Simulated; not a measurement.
## Pt(111) / 1 layer Os(0001) / Pt(111): resistance against film thickness

Wanted: interface resistance and thickness dependence for Pt(111) / 1 layer Os(0001) / Pt(111).

Main program and level: unnamed code; plane-wave DFT, LDA, PAW files; ballistic transport by layer matching (Landauer), zero bias; PAW set soft_1.

## (1) Starting point

The cell holds 9 atoms: 8 Pt and 1 Os. Cell: a = 2.773 Å, b = 2.773 Å, c = 20.213 Å, α = 90.0°, β = 90.0°, γ = 120.0°. It derives from Pt and Os. Regions: lead, 8 atoms (8 Pt); films, 1 atom (1 Os). The structure is stacked along c, and the current runs across the ab planes.

Structure file:

```cif
data_structure
_symmetry_space_group_name_H-M 'P 1'
_symmetry_Int_Tables_number 1
_cell_length_a 2.7731
_cell_length_b 2.7731
_cell_length_c 20.2135
_cell_angle_alpha 90.000
_cell_angle_beta 90.000
_cell_angle_gamma 120.000
_cell_volume 134.62
loop_
_atom_site_label
_atom_site_type_symbol
_atom_site_fract_x
_atom_site_fract_y
_atom_site_fract_z
_atom_site_occupancy
Pt1 Pt 0.00000 0.00000 0.05601 1
Pt2 Pt 0.33333 0.66667 0.16803 1
Pt3 Pt 0.66667 0.33333 0.28004 1
Pt4 Pt 0.00000 0.00000 0.39206 1
Os5 Os 0.33333 0.66667 0.50000 1
Pt6 Pt 0.66667 0.33333 0.60794 1
Pt7 Pt 0.00000 0.00000 0.71996 1
Pt8 Pt 0.33333 0.66667 0.83197 1
Pt9 Pt 0.66667 0.33333 0.94399 1
```

## (2) With 1 layer

The film is laid into the lead at the lead's in-plane lattice, and the cell closes on the lead's own image. The mesh across the current, 30×30, is finer than the density's, because channels open and close sharply across the zone. Energies from -1 to 1 eV in steps of 0.036 eV cover the slope of the Fermi function at 300 K, so the program can form a conductance.

Input file input.yaml:

```yaml
crystal:
  lattice:
    - [2.7731313745, 0.0, 0.0]
    - [-1.3865656872, 2.4016022183, 0.0]
    - [0.0, 0.0, 20.2134970771]
  atoms:
    - { symbol: Pt, position: [0.0, 0.0, 0.0560084254] }
    - { symbol: Pt, position: [0.3333333333, 0.6666666667, 0.1680252762] }
    - { symbol: Pt, position: [0.6666666667, 0.3333333333, 0.2800421269] }
    - { symbol: Pt, position: [0.0, 0.0, 0.3920589777] }
    - { symbol: Os, position: [0.3333333333, 0.6666666667, 0.5] }
    - { symbol: Pt, position: [0.6666666667, 0.3333333333, 0.6079410223] }
    - { symbol: Pt, position: [0.0, 0.0, 0.7199578731] }
    - { symbol: Pt, position: [0.3333333333, 0.6666666667, 0.8319747238] }
    - { symbol: Pt, position: [0.6666666667, 0.3333333333, 0.9439915746] }
kpoints:
  mp_grid: { grid: [15, 15, 2] }
hamiltonian:
  xc: lda
  pseudopotentials: { kind: paw, paw: { folder: soft_1 }, xc_functional: pbe }
scf:
  occupations: { method: fermi_dirac, width: 0.1 }
output:
  transmission: { leads: [[0, 1]], kmesh: [30, 30], e_range: [-1.0, 1.0], de: 0.036 }
  write_potential: true
  write_density: true
  volumetric_format: npy
  elf: true
```

On the command line:

```console
$ dft run input.yaml --threads 4 --pin off --max-ram 8192MiB --backend cpu --events-out ev --progress --plain --runs-dir out
```

Numbers of over 12 decimals in the logs are rounded to 6 here.

Log:

```text
Engine: dft, x86_64-unknown-linux-gnu
Pseudopotentials: kind: paw
Pseudopotential: Pt, paw, valence charge 18, recommended cutoff 420 eV (normal), soft_1/Pt.paw
Pseudopotential: Os, paw, valence charge 16, recommended cutoff 420 eV (normal), soft_1/Os.paw
Functional definition: SPW92
  exchange = slater_x
  correlation = pw_c
Crystal: 9 atoms, lattice volume = 134.621 Å³
Basis set: ecut = 420 eV, 2647 PW (Γ)
Bands: 96, of which v1, the nominal top of the filled ones, is band 80 counted from 1 (79 counted from 0)
Symmetry: 12 space group operations
Space group: P-3m1 (ITA 164), of the structure as read, at distance tolerance 5.1e-5 Å
k-points: 54 of 450
Non-local potential: Pt, projectors of the file, l = 0: 3, l = 1: 2, l = 2: 2, l = 3: 1
Non-local potential: Os, projectors of the file, l = 0: 3, l = 1: 2, l = 2: 2, l = 3: 1
PAW form: soft (Blöchl's): semilocal exchange-correlation on the pseudo side does not see the compensation charge
PAW frozen core: Pt, regenerated for the run's functional, and the local potential with it (the file was generated under x = pbe(κ = 0.804, μ = 0.219515), c = pbe(β = 0.066725))
PAW frozen core: Os, regenerated for the run's functional, and the local potential with it (the file was generated under x = pbe(κ = 0.804, μ = 0.219515), c = pbe(β = 0.066725))
PAW one-centre angular grid: Pt, 590 points (default); XC on 64 Gauss nodes
PAW one-centre angular grid: Os, 590 points (default); XC on 64 Gauss nodes
Initial density: superposition of atomic densities (chi_scale 0.1, normalization cell, long waves 15 % of neutral atoms (reshape's long-wave potential 1.15 eV rms, cloud 2.80 Å wide))
Initial wavefunctions: pseudopotential atomic-orbital guess
Functional: x = slater, c = lda
SCF iter   1: F=—  HF=-109105.610260 eV  |F-HF|=—  |Δ(HF+E_count)|=         —  Δρ=1.87e-1  dr2=1.03e3  ethr=3.10e-3  ⟨swp⟩=5.7  Hψ=17239  notcnv=0  defer=75
preconditioner: auto → Kerker (q_TF=auto, 2.808 Å⁻¹)  [metal: Δε(μ)=0.006 eV  Ē_g=8.454 eV  σ=0.100 eV  W_gap=0.02  n_scr=60 (ndim 8)  ℏωp=30.0 eV  f_vac=0.000  D(μ)=7.28/eV (n_scr^D=86)]
SCF iter   2: F=—  HF=-109092.579980 eV  |F-HF|=—  |Δ(HF+E_count)|=    1.30e1  Δρ=7.15e-2  dr2=2.16e2  ethr=3.10e-3  ⟨swp⟩=2.2  Hψ=9233  notcnv=0  defer=165
SCF iter   3: F=—  HF=-109090.300960 eV  |F-HF|=—  |Δ(HF+E_count)|=    2.28e0  Δρ=4.51e-2  dr2=9.06e0  ethr=3.10e-3  ⟨swp⟩=2.3  Hψ=8375  notcnv=0  defer=185
SCF iter   4: F=—  HF=-109089.932422 eV  |F-HF|=—  |Δ(HF+E_count)|=   3.69e-1  Δρ=2.54e-2  dr2=2.94e1  ethr=3.10e-3  ⟨swp⟩=2.0  Hψ=6434  notcnv=0  defer=215  recentre
SCF iter   5: F=—  HF=-109089.728915 eV  |F-HF|=—  |Δ(HF+E_count)|=   2.04e-1  Δρ=5.48e-3  dr2=2.12e0  ethr=3.10e-3  ⟨swp⟩=1.0  Hψ=5221  notcnv=0  defer=215
SCF iter   6: F=—  HF=-109089.698881 eV  |F-HF|=—  |Δ(HF+E_count)|=   3.00e-2  Δρ=2.11e-3  dr2=2.48e-1  ethr=1.33e-3  ⟨swp⟩=1.1  Hψ=5608  notcnv=0  defer=203
SCF iter   7: F=—  HF=-109089.695268 eV  |F-HF|=—  |Δ(HF+E_count)|=   3.61e-3  Δρ=4.69e-4  dr2=6.23e-3  ethr=1.55e-4  ⟨swp⟩=1.0  Hψ=5110  notcnv=0  defer=201
SCF iter   8: F=—  HF=-109089.695163 eV  |F-HF|=—  |Δ(HF+E_count)|=   1.05e-4  Δρ=1.08e-4  dr2=2.76e-4  ethr=3.89e-6  ⟨swp⟩=1.0  Hψ=4998  notcnv=0  defer=201
SCF iter   9: F=—  HF=-109089.695156 eV  |F-HF|=—  |Δ(HF+E_count)|=   7.29e-6  Δρ=3.06e-5  dr2=1.58e-5  ethr=1.72e-7  ⟨swp⟩=1.0  Hψ=4982  notcnv=0  defer=201
SCF iter  10: F=—  HF=-109089.695179 eV  |F-HF|=—  |Δ(HF+E_count)|=   2.36e-5  Δρ=7.05e-6  dr2=8.66e-7  ethr=9.87e-9  ⟨swp⟩=1.1  Hψ=5018  notcnv=0  defer=201
SCF iter  11: F=-109089.695179 eV  HF=-109089.695179 eV  |F-HF|=2.85e-8  |Δ(HF+E_count)|=   2.29e-8  Δρ=1.93e-6  dr2=3.08e-8  ethr=6.25e-11  ⟨swp⟩=9.0  Hψ=13940  notcnv=0
SCF 1 converged in 11 iterations: F = -109089.695179 eV  dr2 = 3.08e-8
  greatest PAW one-centre occupation: 1.000 electrons in one spin orbital (limit 2), on the Os atom at site 4 (counted from 0), in its partial waves of l = 0
transmission: 328 of 3276 steps passed
transmission: 656 of 3276 steps passed
[...]
transmission: 3276 of 3276 steps passed
SCF converged after 11 iterations
Free energy (F): -109089.695179 eV
Harris-Foulkes:  -109089.695179 eV  (|F-HF|=2.85e-8)
Internal energy: -109089.275448 eV  (E = F + TS)
E sigma→0 (E₀):  -109089.485313 eV
Entropy (-TS):   -0.419731 eV (-46.637 meV/atom)
Fermi energy:    23.385985 eV
--- Per-component energies (eV) ---
  E_band       = -1154.055948
  E_kinetic    = 5269.939216
  E_local      = -12395.767205  (includes V_loc(G=0)·N_el)
  E_nonlocal   = 1890.878511
  E_hartree    = 4672.002270
  E_xc         = -2082.370935
  E_vxc        = -2417.130939  (∫ρ·V_xc dr)
  E_paw        = -82436.649430  (= ΣΔE_a)
  E_vpaw       = -2845.989515  (= ΣTr[D̂ρ^β])
  E_aug_tail   = 0.009457  (compensation charges beyond the density's cutoff)
  E_ewald      = -24011.391420
  E_core_change = 4.074087  (= ΣΔE_core)
  E_smearing   = -0.419731  (= −TS)
  E_closure    = 0.000000  (closes the sum)
  Σ components = -109089.695179   (vs F -109089.695179, Δ=0.00e0)
--- Band table (eV; the first three rows and the last of 54) ---
  k-point 0: bands = [... 76 lower, 21.7854, 21.7854, 22.1345, 22.1345, 22.3237, 22.3341, 22.4307, 22.4307, ... 12 higher]
  k-point 1: bands = [... 76 lower, 21.7162, 21.9670, 21.9670, 21.9884, 21.9884, 22.3740, 22.3740, 22.8900, ... 12 higher]
  k-point 2: bands = [... 76 lower, 21.7171, 21.7768, 21.9832, 21.9922, 22.1018, 22.2751, 22.4005, 22.6733, ... 12 higher]
  k-point 53: bands = [... 76 lower, 22.9578, 23.1010, 23.2972, 23.2972, 24.2286, 27.7973, 27.7973, 27.8008, ... 12 higher]
--- Transmission ---
  basis      : 61 plane waves across, 36 finite elements along
  points     : 91, standing for a mesh of 30 x 30
  filling    : by the input's occupations and mesh, since the crystals that have channels conduct as metals do. If one of these is a semiconductor, that mesh has misplaced its level
  energies   : 56 from -1.000000 to 0.980000 eV about the Fermi level, 0.036000 eV apart; the leads are filled to 0.000000 eV, and channels, transmission and decay are at 0.008000 eV
  crystal 0  : Pt1, at the sites [0, 1], period 2.2643 Å, over 18.11 Å; its Hamiltonian steps by up to 3.5 meV
    offset         : up to 0.0000 Å between an atom of the period and one for which it stands
    filled         : 8.0 meV over the level at which it is neutral
    channels       : 1.802222e0 a spin
    conductance    : 2.0526e15 S/m² at 300 K; may be off by some 0.0 % by where its bands' edges are placed, 2.8 % from the k-mesh, 1.2 % from the distance to neutral
    slowest decay  : 0.0637 /Å at (0.3333, 0.3000)
  junction   : crystal 0 to crystal 0, 0.70 to 18.65 Å
    transmission   : 8.813697e-1 a spin
    conductance    : 1.0163e15 S/m² at 300 K (1.0328e15 on every other point, 1.0132e15 on every other energy)
    error estimate : 0.3 % from the energy spacing and 0.0 % from band edges of the leads and from resonances (wavevectors taken as independent; lower de), 3.6 % from the k-mesh, 2.5 % from the steps of its leads' Hamiltonians or their offsets (lay more layers), 1.1 % from the distance to neutral
    resistance     : 4.9675e-4 Ω µm² beyond half of each lead's own
```

Run time: 1.9 min. Hardware: 4 threads of Intel Xeon Platinum 8375C at 2.90GHz (Ice Lake), shared host; peak memory 0.91 GiB.

Reading the cycles: dr2 is the Hartree energy of the density residual (eV), the measure of convergence; HF is the Harris–Foulkes estimate of the energy, which meets the free energy F at convergence.

This step gave:

```
free energy                                                                : -109089.6952 eV
energy at zero smearing                                                    : -109089.4853 eV
Fermi energy                                                               : 23.39 eV
cell area                                                                  : 6.660 Å²
step of the lead's potential                                               : 3.5 meV
ballistic conductance of the lead                                          : 2.05e15 S/m²
estimated errors of the lead's conductance                                 : 0, 2.8, 1.2 % (band edges, k-mesh, distance from neutral)
lead conductance per cell                                                  : 1.764 G₀
conductance of the junction                                                : 1.02e15 S/m²
junction conductance per cell                                              : 0.8736 G₀
estimated errors of the junction's conductance                             : 0.3, 0, 3.6, 2.5, 1.1 % (energy step, band edges, k-mesh, leads' steps, distance from neutral)
area resistance that the stack adds (contact term taken off, spin by spin) : 0.4968 fΩ m²
```

Per spin. The transmission, zone mean by energy, zero at the Fermi level:

```tsv
energy (eV)	transmission, zone mean
-1.000	0.863
-0.964	0.846
-0.892	0.855
-0.856	0.868
-0.784	0.872
-0.748	0.883
-0.676	0.894
-0.640	0.900
-0.568	0.952
-0.532	0.950
-0.460	0.956
-0.424	0.952
-0.352	0.955
-0.316	0.969
-0.244	0.959
-0.208	0.977
-0.136	0.990
-0.100	0.980
-0.028	0.903
0.008	0.881
0.080	0.756
0.116	0.693
0.188	0.646
0.224	0.612
0.296	0.575
0.332	0.543
0.404	0.537
0.440	0.515
0.512	0.434
0.548	0.450
0.620	0.474
0.656	0.488
0.728	0.502
0.764	0.521
0.836	0.599
0.872	0.605
0.944	0.601
0.980	0.603
```

Per spin. The open channels, zone mean, lead by energy, zero at the Fermi level:

```tsv
energy (eV)	open channels, zone mean, lead
-1.000	1.59
-0.892	1.56
-0.820	1.6
-0.712	1.64
-0.640	1.63
-0.532	1.74
-0.424	1.73
-0.352	1.78
-0.244	1.98
-0.136	2.06
-0.064	1.96
0.008	1.80
0.044	1.62
0.116	1.44
0.224	1.19
0.332	0.997
0.404	0.883
0.512	0.623
0.620	0.657
0.692	0.67
0.800	0.737
0.872	0.683
0.980	0.697
```

Transmission over k1 and k2. At 0.0080 eV from the Fermi level.

Values, 12 rows by 16 columns, each cell a mean:
```
0.88 1.12 0.92 1.28 1.28 1.26 1.01 0.90 1.22 0.49 0.88 0.79 1.08 1.02 0.67 0.61
1.13 0.90 0.95 1.10 0.79 0.55 0.91 1.10 0.94 0.84 1.09 0.72 0.46 0.14 0.34 0.90
1.45 1.19 1.02 1.07 1.05 0.65 0.67 1.04 1.15 1.06 1.10 1.40 1.20 0.62 0.47 1.18
1.42 1.03 0.63 0.57 1.00 0.90 0.67 0.80 1.00 0.85 0.48 0.76 1.35 1.20 0.53 0.89
0.98 0.94 0.93 0.61 0.81 0.66 0.56 0.43 0.60 0.63 0.74 0.65 0.99 1.10 0.88 0.64
0.95 1.16 0.94 1.09 1.06 0.80 0.51 0.19 0.16 0.44 0.77 1.02 1.13 1.04 0.92 1.01
0.67 0.75 0.91 1.09 1.00 0.89 0.65 0.41 0.24 0.34 0.57 0.79 1.00 0.97 1.13 0.82
0.97 0.90 1.03 1.25 0.78 0.45 0.71 0.78 0.69 0.54 0.72 0.78 0.77 0.42 0.82 1.29
1.31 0.69 0.57 1.28 1.37 0.83 0.74 1.05 1.07 0.81 0.82 1.02 1.06 0.75 0.68 1.49
1.29 0.98 0.14 0.54 1.23 1.35 1.08 1.11 1.12 0.86 0.43 0.61 1.05 1.07 1.13 1.26
0.83 0.58 0.36 0.51 0.50 0.68 0.90 0.82 1.02 1.05 0.89 0.75 1.02 1.04 0.97 0.89
0.73 0.70 0.95 1.26 1.28 1.02 0.79 0.69 1.11 0.69 1.25 1.45 1.44 1.24 0.87 1.01
```
Columns: k1 (b1) from -0.5 to 0.467; rows upwards: k2 (b2) from -0.5 to 0.467.

Open channels over k1 and k2. At 0.0080 eV from the Fermi level.

Ten even steps from '_' (0.00) to '@' (3.00), each cell a mean:
```
@@@@@@**++++####@@######++++@@@@@@****++++++**@@****++++++**
**%%%%%%**++%%%%******%%++++%%@@%%****++----**======++----**
****--@@##******++----******####@@==****++--**++____**++--**
****++**********==--------**********==##******==..____--****
****@@************--------==**********##%%****%%++::==--**%%
**@@@@--**--********--------********--**==%%@@##******++**##
****@@----------++****==----******----------####****==----**
****@@++++--------==****++--******----------++##%%****++--**
****--****--==--------++**********----------==****==++******
%%%%==%%******==========**********==========************%%%%
##@@@@@@********************************************##@@@@@@
@@@@@@**%%********++++++++++**********++++++++++******@@++@@
********++==****==----------**********++--------====****--**
****--****++@@**++----------******--****++----------****%%**
****----++****%%++----------******----++****==----------@@**
****++++++******@@##--++--++******------==****++++--++--@@%%
**@@**--++--**@@####%%##**********----------************@@##
******--____..++******%%++**********--------++**********##**
****==++==____++**==****++==%%******++++----++********%%--**
****----++----==**----++****##@@@@++++##======####++%%@@####
%%**======****%%**======****@@@@%%====%%%%%%@@%%%%====**@@@@
##@@**********##************@@##@@**********##**********##@@
```
Columns: k1 (b1) from -0.5 to 0.467; rows upwards: k2 (b2) from -0.5 to 0.467.

ELF in the ca plane at fractional y = 0.667, with atoms of Pt and Os within 0.2 Å of it. It is the smooth field of the valence electrons, not physical close to the nuclei.

Ten even steps from '0' (0.13) to '9' (0.58), each cell a mean:
```
66422233222466432356633344433356532346642223
66422233222466432256633344433356532346642223
44322455422344322244433345433345422234432235
22224799732223211122233489953323211122222369
22225999842222100012232798983322100012222489
22225999842222100012232798983322100012222489
32224899742222210122233589953322211122222379
44222466422244322244433346533334422234432246
```
Columns run along c (16.0 Å, from fractional 0.05 to 0.84 of the cell), rows up along a (2.8 Å). Atoms in or near the plane, at fractional coordinates: Pt at (0.17, 0.33), Os at (0.50, 0.33), Pt at (0.83, 0.33).

Electrostatic potential energy in the ca plane at fractional y = 0.667, with atoms of Pt and Os within 0.2 Å of it. With pseudopotentials it is smooth inside the atoms' cores, unlike the true potential.

Ten even steps from '0' (-47 eV) to '9' (26 eV), each cell a mean:
```
56899999999865799865689998999865689975579999
56899999999855799865689998999865689975579999
77999866899877899987899876689987799987789986
99998411489999999999999621268999999999999852
99996100169999999999998400038999999999999720
99996100169999999999998400038999999999999720
99997311489999999999999620158999999999999841
77999755799987899987899865689987899987789986
```
Columns run along c (16.0 Å, from fractional 0.05 to 0.84 of the cell; values clipped at the 3rd and 97th percentile), rows up along a (2.8 Å). Atoms in or near the plane, at fractional coordinates: Pt at (0.17, 0.33), Os at (0.50, 0.33), Pt at (0.83, 0.33).

Valence density in the ca plane at fractional y = 0.667, with atoms of Pt and Os within 0.2 Å of it. It is the smooth field of the valence electrons, not physical close to the nuclei.

Ten steps, logarithmic in the rise over the least value, from '0' (0 e/Å³) to '9' (10 e/Å³), each cell a mean:
```
65421233212456532356532223222356532346642122
65421233212466532356532223222356532346642122
54322455422345421245432345532345432234432245
32224788742233210123222578753223311123322368
11125899852111100011123689973212100011112489
11125899852111100011123689973211100011112489
32224788742222210123223578853223210123322368
54322466422344321245432356532244421234432245
```
Columns run along c (16.0 Å, from fractional 0.05 to 0.84 of the cell), rows up along a (2.8 Å). Atoms in or near the plane, at fractional coordinates: Pt at (0.17, 0.33), Os at (0.50, 0.33), Pt at (0.83, 0.33).

The lead's potential steps by 3.5 meV from period to period, small in itself. The program estimates the junction's conductance to 3.6 % from the k-mesh, 1.1 % from the leads' distance from neutral and 2.5 % from their steps.

By hand: 1/G − 1/G_lead = 1/1.016 − 1/2.053 = 0.497 fΩ m² with G in 10¹⁵ S/m².

[end of part 1 of 2]

[Logs are printed without paths, hosts, clocks, repeated set-up lines and the standing remarks that a program may print on its own settings, such as how far it seeks lower states.]

[Hosts, paths, dates, database ids (printed as entryN), source tags and the programs' standing remarks are cut or masked in the printed files.]
